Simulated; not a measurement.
# Simulated STM of 1T-CdF2, 2 layers, AA, part 2 of 4

What would an STM show on 1T-CdF2, 2 layers, AA at several biases?

Plane-wave DFT, PBE-D4, built-in PAW (the session's first sound run).

So far. Step 2 (Relaxing the slab): The lattice constant a goes from 2.723 to 3.534 Å.

## (3) Images and spectra

This step: plane-wave DFT, PBE-D4, built-in PAW; Tersoff-Hamann images.

In the Tersoff-Hamann model the current follows the density of the states between the Fermi level and the bias, at the tip's place. That density is a faint tail, so the mesh is dense, empty bands are added and converged tightly, and narrow windows give the spectrum.

The cell differs from the one that the last finished run ended in (c 45.768 → 23.251 Å).

Contents of input.yaml:

```yaml
crystal:
  lattice:
    - [3.534372028, 0.0, 0.0]
    - [-1.767186014, 3.0608559627, 0.0]
    - [0.0, 0.0, 23.2508218657]
  atoms:
    - { symbol: F, position: [0.6666666667, 0.3333333333, 0.365578475] }
    - { symbol: Cd, position: [0.0, 0.0, 0.4087424974] }
    - { symbol: F, position: [0.3333333333, 0.6666666667, 0.4515659399] }
    - { symbol: F, position: [0.6666666667, 0.3333333333, 0.5484340601] }
    - { symbol: Cd, position: [0.0, 0.0, 0.5912575026] }
    - { symbol: F, position: [0.3333333333, 0.6666666667, 0.634421525] }
kpoints:
  mp_grid: { grid: [24, 24, 1] }
hamiltonian:
  xc: pbe
  dispersion: d4
scf:
  occupations: { method: fermi_dirac, width: 0.05 }
  convergence: { dr2_threshold: 1.0e-09 }
  n_extra_bands: 13
efield:
  axis: 3
  dipole_correction: true
  ramp_position: 0.97
  ramp_width: 0.06
output:
  band_densities:
    - { e_range: [-0.8, 0] }
    - { e_range: [-2.0, 0] }
    - { e_range: [-3.0, 0] }
    - { e_range: [0, 0.8] }
    - { e_range: [0, 2.0] }
    - { e_range: [0, 3.0] }
    - { e_range: [-3.0, -2.8] }
    - { e_range: [-2.8, -2.6] }
    - { e_range: [-2.6, -2.4] }
    - { e_range: [-2.4, -2.2] }
    - { e_range: [-2.2, -2.0] }
    - { e_range: [-2.0, -1.8] }
    - { e_range: [-1.8, -1.6] }
    - { e_range: [-1.6, -1.4] }
    - { e_range: [-1.4, -1.2] }
    - { e_range: [-1.2, -1.0] }
    - { e_range: [-1.0, -0.8] }
    - { e_range: [-0.8, -0.6] }
    - { e_range: [-0.6, -0.4] }
    - { e_range: [-0.4, -0.2] }
    - { e_range: [-0.2, 0.0] }
    - { e_range: [0.0, 0.2] }
    - { e_range: [0.2, 0.4] }
    - { e_range: [0.4, 0.6] }
    - { e_range: [0.6, 0.8] }
    - { e_range: [0.8, 1.0] }
    - { e_range: [1.0, 1.2] }
    - { e_range: [1.2, 1.4] }
    - { e_range: [1.4, 1.6] }
    - { e_range: [1.6, 1.8] }
    - { e_range: [1.8, 2.0] }
    - { e_range: [2.0, 2.2] }
    - { e_range: [2.2, 2.4] }
    - { e_range: [2.4, 2.6] }
    - { e_range: [2.6, 2.8] }
    - { e_range: [2.8, 3.0] }
  band_residual_tolerance: 0.0001
  dos: { projected: true, e_range: [-5, 4] }
  write_potential: true
  write_density: true
  volumetric_format: npy
basis:
  ecutwfc: "600 eV"
```

Command:

```bash
$ dft run input.yaml --threads 4 --pin off --max-ram 6144MiB --backend cpu --events-out ev --progress --plain --runs-dir out
```

Numbers of over 12 decimals in the logs are rounded to 6 here.

What it wrote:

```text
[...]
Crystal: 6 atoms, lattice volume = 251.532 Å³
Basis set: ecut = 600 eV, 8331 PW (Γ)
Bands: 47, of which v1, the nominal top of the filled ones, is band 34 counted from 1 (33 counted from 0)
Symmetry: 6 space group operations
k-points: 61 of 576 (time reversal used)
[...]
SCF iter   1: F=—  HF=-19744.640221 eV  |F-HF|=—  |Δ(HF+E_count)|=         —  Δρ=1.04e-3  dr2=5.00e-3  ethr=1.77e-3  p=0.000 e·Å  D=1.72e-13 V/Å  ΔV_dip=-0.00 eV  dr2_dipole=8.38e-10  V_vac-E_F(+/−)=6.59/6.59 eV  ⟨swp⟩=7.2  Hψ=13127  notcnv=0  defer=157
efield: sawtooth ramp at fractional position 0.9700 (set: `efield.ramp_position`, or a place that a band, a saddle search or an elastic batch's reference lends), width 0.0600; the density the first Hamiltonian is built on has a dipole p = 0.000 e·Å; the dipole correction subtracts the counter field D = 1.72e-13 V/Å, which shifts the + side's vacuum level by -0.00 eV against the − side's; the planar-averaged density in the ramp window peaks in size at 1.7e-6 e/Å³
[...]
SCF iter   2: F=—  HF=-19744.639073 eV  |F-HF|=—  |Δ(HF+E_count)|=   1.15e-3  Δρ=6.55e-4  dr2=1.18e-3  ethr=7.35e-6  p=-0.000 e·Å  D=-9.12e-6 V/Å  ΔV_dip=0.00 eV  dr2_dipole=6.33e-10  V_vac-E_F(+/−)=6.77/6.77 eV  ⟨swp⟩=2.3  Hψ=5508  notcnv=0  defer=331
[...]
SCF iter   9: F=-19744.639073 eV  HF=-19744.639073 eV  |F-HF|=5.82e-11  |Δ(HF+E_count)|=   5.01e-9  Δρ=1.30e-7  dr2=3.32e-11  ethr=1.47e-12  p=0.000 e·Å  D=8.90e-8 V/Å  ΔV_dip=-0.00 eV  dr2_dipole=2.21e-13  V_vac-E_F(+/−)=6.93/6.93 eV  ⟨swp⟩=17.2  Hψ=13755  notcnv=0
SCF 1 converged in 9 iterations: F = -19744.639073 eV  dr2 = 3.32e-11
[...]
SCF converged after 9 iterations
Free energy (F): -19744.639073 eV
[...]
Internal energy: -19744.639073 eV  (E = F + TS)
E sigma→0 (E₀):  -19744.639073 eV
Fermi energy:    -2.213598 eV
Dipole field:    D = -0.000000 V/Å  (p = -0.000001 e·Å, saw-weighted, corrected)
Work function:   Φ+ = 6.9325 eV   Φ− = 6.9325 eV
Levels:          The Fermi level and band energies are counted from a zero that moves with the ramp; work functions are not
[...]
--- Band table (eV; the first three rows and the last of 61) ---
  k-point 0: bands = [... 30 lower, -4.1357, -4.1357, -4.0690, -4.0690, -0.5644, 0.3077, 3.1268, 4.0480, ... 9 higher]
  k-point 1: bands = [... 30 lower, -4.1577, -4.1408, -4.0946, -4.0729, -0.5086, 0.3499, 3.1619, 4.0788, ... 9 higher]
  k-point 2: bands = [... 30 lower, -4.2174, -4.1694, -4.1545, -4.0835, -0.3464, 0.4740, 3.2648, 4.1695, ... 9 higher]
  k-point 60: bands = [... 30 lower, -4.4946, -4.4946, -4.2517, -4.2517, 3.6081, 3.8917, 6.3182, 6.8927, ... 9 higher]
--- Band densities, each state counted as filled ---
  window                                       electrons  max residual (eV)  cut levels
  e_range: [-0.8, 0]                            0.000000                  -           0
  e_range: [-2, 0]                              3.076389             4.3e-6           0
  e_range: [-3, 0]                             10.850694             4.3e-6           0
  e_range: [0, 0.8]                             0.000000                  -           0
  e_range: [0, 2]                               0.065972             2.0e-5           0
  e_range: [0, 3]                               0.506944             2.7e-5           0
  e_range: [-3, -2.8]                           1.347222             1.4e-6           0
  e_range: [-2.8, -2.6]                         0.979167             1.6e-6           0
  e_range: [-2.6, -2.4]                         1.065972             1.4e-6           0
  e_range: [-2.4, -2.2]                         2.034722             1.4e-6           0
  e_range: [-2.2, -2]                           2.347222             4.1e-6           0
  e_range: [-2, -1.8]                           3.076389             4.3e-6           0
  e_range: [-1.8, -1.6]                         0.000000                  -           0
  e_range: [-1.6, -1.4]                         0.000000                  -           0
  e_range: [-1.4, -1.2]                         0.000000                  -           0
  e_range: [-1.2, -1]                           0.000000                  -           0
  e_range: [-1, -0.8]                           0.000000                  -           0
  e_range: [-0.8, -0.6]                         0.000000                  -           0
  e_range: [-0.6, -0.4]                         0.000000                  -           0
  e_range: [-0.4, -0.2]                         0.000000                  -           0
  e_range: [-0.2, 0]                            0.000000                  -           0
  e_range: [0, 0.2]                             0.000000                  -           0
  e_range: [0.2, 0.4]                           0.000000                  -           0
  e_range: [0.4, 0.6]                           0.000000                  -           0
  e_range: [0.6, 0.8]                           0.000000                  -           0
  e_range: [0.8, 1]                             0.000000                  -           0
  e_range: [1, 1.2]                             0.000000                  -           0
  e_range: [1.2, 1.4]                           0.000000                  -           0
  e_range: [1.4, 1.6]                           0.000000                  -           0
  e_range: [1.6, 1.8]                           0.024306             2.0e-5           0
  e_range: [1.8, 2]                             0.041667             2.0e-5           0
  e_range: [2, 2.2]                             0.062500             2.2e-5           0
  e_range: [2.2, 2.4]                           0.062500             2.1e-5           0
  e_range: [2.4, 2.6]                           0.086806             2.7e-5           0
  e_range: [2.6, 2.8]                           0.083333             2.4e-5           0
  e_range: [2.8, 3]                             0.145833             2.7e-5           0
```

The job ended after 27 s (4 threads of Intel Xeon 6975P-C (Granite Rapids), shared host; peak memory 1.7 GiB; 1.7 min of CPU time).

This step gave:

| Quantity | Value |
| --- | --- |
| gap on the k-mesh | 3.505 eV |
| dipole along the normal | -6.60e-7 e·Å |
| decay constant at -2 V | 1.730 Å⁻¹ |
| decay constant at -3 V | 1.689 Å⁻¹ |
| decay constant at +2 V | 1.149 Å⁻¹ |
| decay constant at +3 V | 1.084 Å⁻¹ |
| ionisation energy, upper face | 8.788 eV |
| electron affinity, upper face | 5.283 eV |

Tip height over the top atom over a1 and a2. Constant current at the density 4.637e-06 e/Å^3, sample bias +3 V.

Values in Å, 12 rows by 16 columns, each cell a mean:
```
4.000 4.000 4.001 4.001 4.002 4.002 4.002 4.002 4.002 4.002 4.002 4.002 4.001 4.001 4.000 4.000
4.000 4.001 4.002 4.003 4.004 4.005 4.005 4.006 4.005 4.005 4.004 4.002 4.001 4.000 4.000 4.000
4.000 4.002 4.004 4.005 4.007 4.008 4.009 4.008 4.007 4.005 4.004 4.002 4.000 3.999 3.999 3.999
4.000 4.002 4.005 4.007 4.009 4.010 4.009 4.008 4.006 4.004 4.002 4.000 3.998 3.997 3.997 3.999
4.000 4.003 4.006 4.008 4.009 4.009 4.008 4.006 4.004 4.001 3.998 3.997 3.995 3.995 3.996 3.998
4.000 4.003 4.005 4.007 4.008 4.007 4.005 4.003 4.000 3.998 3.995 3.994 3.993 3.994 3.996 3.998
4.000 4.003 4.005 4.005 4.005 4.004 4.002 3.999 3.997 3.994 3.993 3.992 3.992 3.993 3.995 3.998
4.000 4.002 4.004 4.004 4.003 4.001 3.999 3.996 3.994 3.992 3.992 3.992 3.992 3.993 3.995 3.998
4.000 4.002 4.002 4.001 4.000 3.998 3.996 3.994 3.993 3.992 3.992 3.992 3.993 3.994 3.996 3.999
4.000 4.001 4.001 4.000 3.999 3.997 3.995 3.994 3.993 3.993 3.993 3.993 3.994 3.996 3.997 3.999
4.000 4.000 4.000 3.999 3.998 3.997 3.996 3.996 3.995 3.995 3.996 3.996 3.997 3.998 3.999 4.000
4.000 4.000 4.000 4.000 3.999 3.999 3.999 3.999 3.999 3.999 3.999 3.999 3.999 4.000 4.000 4.000
```
Columns: a1 from 0 to 0.967; rows upwards: a2 from 0 to 0.967.

Tip height over the top atom over a1 and a2. Constant current at the density 2.091e-08 e/Å^3, sample bias -2 V.

Values in Å, 12 rows by 16 columns, each cell a mean:
```
3.82 3.86 3.91 3.95 3.99 4.02 4.04 4.05 4.05 4.03 4.01 3.98 3.93 3.89 3.84 3.82
3.88 3.92 3.96 4.00 4.02 4.04 4.06 4.06 4.05 4.03 4.01 3.97 3.93 3.89 3.86 3.86
3.95 3.98 4.01 4.03 4.05 4.06 4.07 4.06 4.05 4.03 4.01 3.98 3.95 3.92 3.91 3.92
4.00 4.02 4.04 4.05 4.06 4.07 4.07 4.06 4.05 4.03 4.01 3.99 3.97 3.96 3.96 3.97
4.03 4.04 4.06 4.06 4.07 4.07 4.06 4.06 4.05 4.03 4.02 4.00 3.99 3.99 4.00 4.01
4.04 4.05 4.06 4.06 4.06 4.06 4.06 4.05 4.04 4.03 4.02 4.02 4.01 4.02 4.02 4.03
4.04 4.04 4.04 4.04 4.04 4.04 4.04 4.04 4.03 4.03 4.03 4.02 4.02 4.03 4.03 4.04
4.01 4.01 4.01 4.01 4.01 4.01 4.02 4.02 4.03 4.03 4.03 4.03 4.03 4.02 4.02 4.02
3.97 3.96 3.96 3.96 3.97 3.98 4.00 4.01 4.02 4.03 4.03 4.02 4.02 4.01 4.00 3.98
3.91 3.90 3.90 3.92 3.94 3.97 3.99 4.01 4.02 4.03 4.03 4.02 4.00 3.98 3.96 3.93
3.84 3.84 3.86 3.90 3.93 3.97 4.00 4.02 4.03 4.03 4.02 4.00 3.98 3.94 3.90 3.87
3.81 3.82 3.86 3.91 3.96 3.99 4.02 4.03 4.04 4.03 4.02 3.99 3.95 3.91 3.86 3.82
```
Columns: a1 from 0 to 0.967; rows upwards: a2 from 0 to 0.967.

Tip height over the top atom over a1 and a2. Constant current at the density 8.289e-05 e/Å^3, sample bias -3 V.

Ten even steps from '0' (2.18 Å) to '9' (2.73 Å), each cell a mean:
```
001123445666777777665543321000
012234556777788877766544321000
123445667788888887776544321101
234566778899999888776544321111
345667888999999988776543221122
456678899999999988766543222223
566788999999999887765433222234
567788999999999887655432222334
667889999999998876654322222345
677889999999888766543221223345
677888999988877665432211123455
677788888887766544321111123455
667777887776655433211001123445
566677776665544322100001123445
555666665554432211000001123344
445555554443322111000011122334
334444333322221111111111222233
222222222222222222222222222222
111111122222222333333222222111
000011112233334444443332221111
000011223344455555554433221100
000012234455566666655443321100
```
Columns: a1 from 0 to 0.967; rows upwards: a2 from 0 to 0.967.

Tip height over the top atom over a1 and a2. Constant current at the density 5.031e-07 e/Å^3, sample bias -3 V.

Values in Å, 12 rows by 16 columns, each cell a mean:
```
3.91 3.93 3.95 3.98 4.01 4.03 4.05 4.05 4.05 4.04 4.02 4.00 3.97 3.94 3.92 3.90
3.93 3.96 3.99 4.03 4.05 4.07 4.08 4.08 4.08 4.06 4.03 4.00 3.97 3.94 3.92 3.92
3.97 4.00 4.04 4.07 4.09 4.10 4.11 4.10 4.09 4.06 4.03 4.00 3.96 3.94 3.93 3.94
4.00 4.03 4.07 4.09 4.11 4.12 4.12 4.11 4.08 4.05 4.02 3.98 3.96 3.94 3.94 3.96
4.02 4.06 4.08 4.10 4.12 4.12 4.11 4.09 4.06 4.03 3.99 3.96 3.94 3.94 3.96 3.99
4.03 4.06 4.08 4.10 4.10 4.10 4.08 4.06 4.03 4.00 3.97 3.94 3.93 3.94 3.97 4.00
4.03 4.05 4.06 4.07 4.07 4.06 4.04 4.02 3.99 3.96 3.94 3.92 3.93 3.94 3.97 4.00
4.01 4.03 4.03 4.03 4.03 4.02 4.00 3.97 3.95 3.93 3.92 3.92 3.93 3.94 3.97 3.99
3.98 3.99 3.99 3.99 3.98 3.97 3.96 3.94 3.93 3.92 3.92 3.92 3.93 3.94 3.96 3.97
3.95 3.95 3.95 3.95 3.95 3.94 3.94 3.94 3.94 3.94 3.94 3.94 3.94 3.94 3.94 3.94
3.92 3.92 3.92 3.93 3.94 3.95 3.96 3.97 3.97 3.97 3.97 3.96 3.95 3.94 3.93 3.92
3.90 3.91 3.92 3.94 3.96 3.98 4.00 4.01 4.01 4.01 4.00 3.98 3.96 3.94 3.92 3.91
```
Columns: a1 from 0 to 0.967; rows upwards: a2 from 0 to 0.967.

The density is 0 e/Å³ all over the map of a1 and a2.

The local density of states 4 A over the top atom by energy, zero at the Fermi level of the run, which the smearing sets inside the gap; values in e/(Å³ eV):

| energy (eV) | mean over the cell | over F (atom 6) | over Cd (atom 5) |
| --- | --- | --- | --- |
| -2.90 | 2.8e-7 | 4.2e-7 | 1.9e-7 |
| -2.70 | 3.5e-7 | 5.1e-7 | 2.6e-7 |
| -2.50 | 6.4e-7 | 8.5e-7 | 5.4e-7 |
| -2.30 | 5.1e-7 | 9.4e-7 | 3.2e-7 |
| -2.10 | 6.4e-7 | 1.0e-6 | 4.7e-7 |
| -1.90 | 1.0e-7 | 1.3e-7 | 5.6e-8 |
| -1.70 | 0 | 0 | 0 |
| -1.50 | 0 | 0 | 0 |
| -1.30 | 0 | 0 | 0 |
| -1.10 | 0 | 0 | 0 |
| -0.90 | 0 | 0 | 0 |
| -0.70 | 0 | 0 | 0 |
| -0.50 | 0 | 0 | 0 |
| -0.30 | 0 | 0 | 0 |
| -0.10 | 0 | 0 | 0 |
| 0.10 | 0 | 0 | 0 |
| 0.30 | 0 | 0 | 0 |
| 0.50 | 0 | 0 | 0 |
| 0.70 | 0 | 0 | 0 |
| 0.90 | 0 | 0 | 0 |
| 1.10 | 0 | 0 | 0 |
| 1.30 | 0 | 0 | 0 |
| 1.50 | 0 | 0 | 0 |
| 1.70 | 7.5e-7 | 7.7e-7 | 7.5e-7 |
| 1.90 | 1.3e-6 | 1.3e-6 | 1.3e-6 |
| 2.10 | 2.0e-6 | 2.0e-6 | 2.0e-6 |
| 2.30 | 2.0e-6 | 2.1e-6 | 2.0e-6 |
| 2.50 | 4.1e-6 | 4.2e-6 | 4.1e-6 |
| 2.70 | 4.9e-6 | 5.0e-6 | 4.9e-6 |
| 2.90 | 8.1e-6 | 8.3e-6 | 8.1e-6 |

States from 0 to 0.8 eV. The planar mean of the window's density stays at 0 e/Å³ for height over the top atom from 1.5 to 7 Å.

Projected DOS per atom over height of the atomic layer and energy from the Fermi level. Layers: F Cd F F Cd F from below.

Values in states/eV, 22 rows by 6 columns, each cell a mean:
```
0.05 0.29 0.05 0.05 0.29 0.05
0.04 0.26 0.05 0.05 0.26 0.04
0.04 0.24 0.04 0.04 0.24 0.04
0.03 0.16 0.03 0.03 0.16 0.03
0.02 0.10 0.01 0.01 0.10 0.02
0.01 0.06 0.01 0.01 0.06 0.01
0.00 0.00 0.00 0.00 0.00 0.00
0.00 0.00 0.00 0.00 0.00 0.00
0.00 0.00 0.00 0.00 0.00 0.00
0.00 0.00 0.00 0.00 0.00 0.00
0.00 0.00 0.00 0.00 0.00 0.00
0.00 0.00 0.00 0.00 0.00 0.00
0.00 0.00 0.00 0.00 0.00 0.00
0.00 0.00 0.00 0.00 0.00 0.00
2.32 0.89 2.48 2.48 0.89 2.32
2.20 0.48 1.84 1.84 0.48 2.20
1.50 0.09 1.21 1.21 0.09 1.50
1.98 0.18 2.07 2.07 0.18 1.98
2.25 0.42 2.37 2.37 0.42 2.25
1.24 0.34 1.28 1.28 0.34 1.24
1.04 0.78 1.09 1.09 0.78 1.04
0.36 0.27 0.47 0.47 0.27 0.36
```
Columns: height of the atomic layer (Å) from 8.5 to 14.8 (not evenly spaced); rows upwards: energy from the Fermi level (eV) from -4.97 to 3.92.

Band density in the ca plane at fractional y = 0.000, with atoms of Cd within 0.2 Å of it.

Values in Å⁻³, 5 rows by 16 columns, each cell a mean:
```
0.00 0.00 0.00 0.00 0.00 0.00 0.00 0.00 0.14 0.03 0.00 0.00 0.10 0.07 0.00 0.00
0.00 0.00 0.00 0.00 0.00 0.00 0.00 0.01 0.01 0.01 0.00 0.01 0.01 0.01 0.01 0.00
0.00 0.00 0.00 0.00 0.00 0.00 0.00 0.02 0.00 0.01 0.01 0.01 0.01 0.01 0.01 0.00
0.00 0.00 0.00 0.00 0.00 0.00 0.00 0.00 0.02 0.01 0.00 0.00 0.01 0.01 0.00 0.00
0.00 0.00 0.00 0.00 0.00 0.00 0.00 0.00 0.20 0.03 0.00 0.00 0.13 0.10 0.00 0.00
```
Columns run along c (16.0 Å, from fractional 0.04 to 0.73 of the cell), rows up along a (3.5 Å). Atoms in or near the plane, at fractional coordinates: Cd at (0.41, 0.00), Cd at (0.59, 0.00).

Band density in the ca plane at fractional y = 0.000, with atoms of Cd within 0.2 Å of it.

Ten steps, logarithmic in the rise over the least value, from '0' (0.00 Å⁻³) to '9' (0.82 Å⁻³), each cell a mean:
```
00000000000000000000027986100000138984100000
00000000000000000001125664110001135663110000
00000000000000000012221111221112211211221100
00000000000000000123332113332123332013432100
00000000000000000123442113432223432123432100
00000000000000000012331012232122321012332100
00000000000000000011113442111111113432111000
00000000000000000000126885100000147874100000
00000000000000000000017995100000028984000000
```
Columns run along c (16.0 Å, from fractional 0.04 to 0.73 of the cell), rows up along a (3.5 Å). Atoms in or near the plane, at fractional coordinates: Cd at (0.41, 0.00), Cd at (0.59, 0.00).

Band density in the ca plane at fractional y = 0.000, with atoms of Cd within 0.2 Å of it.

Values in units of 1e-3 Å⁻³, 5 rows by 16 columns, each cell a mean:
```
0.0 0.0 0.0 0.0 0.0 0.0 0.2 0.8 1.2 1.2 0.9 1.2 1.3 1.0 0.6 0.1
0.0 0.0 0.0 0.0 0.0 0.0 0.2 0.5 1.0 0.8 0.6 0.6 1.0 0.8 0.3 0.1
0.0 0.0 0.0 0.0 0.0 0.0 0.2 0.3 0.5 0.4 0.4 0.4 0.5 0.3 0.2 0.1
0.0 0.0 0.0 0.0 0.0 0.0 0.2 0.6 1.2 1.1 0.7 0.8 1.2 1.0 0.4 0.1
0.0 0.0 0.0 0.0 0.0 0.0 0.2 0.8 2.0 1.2 1.0 1.3 1.7 1.2 0.6 0.1
```
Columns run along c (16.0 Å, from fractional 0.04 to 0.73 of the cell), rows up along a (3.5 Å). Atoms in or near the plane, at fractional coordinates: Cd at (0.41, 0.00), Cd at (0.59, 0.00).

Over the biases and setpoints the corrugation runs from 0.017 to 0.64 Å.

(Part 2 of 4 ends here.)

[Logs are printed without paths, hosts, clocks, repeated set-up lines and the standing remarks that a program may print on its own settings, such as how far it seeks lower states.]

[Hosts, paths, dates, database ids (printed as entryN), source tags and the programs' standing remarks are cut or masked in the printed files.]
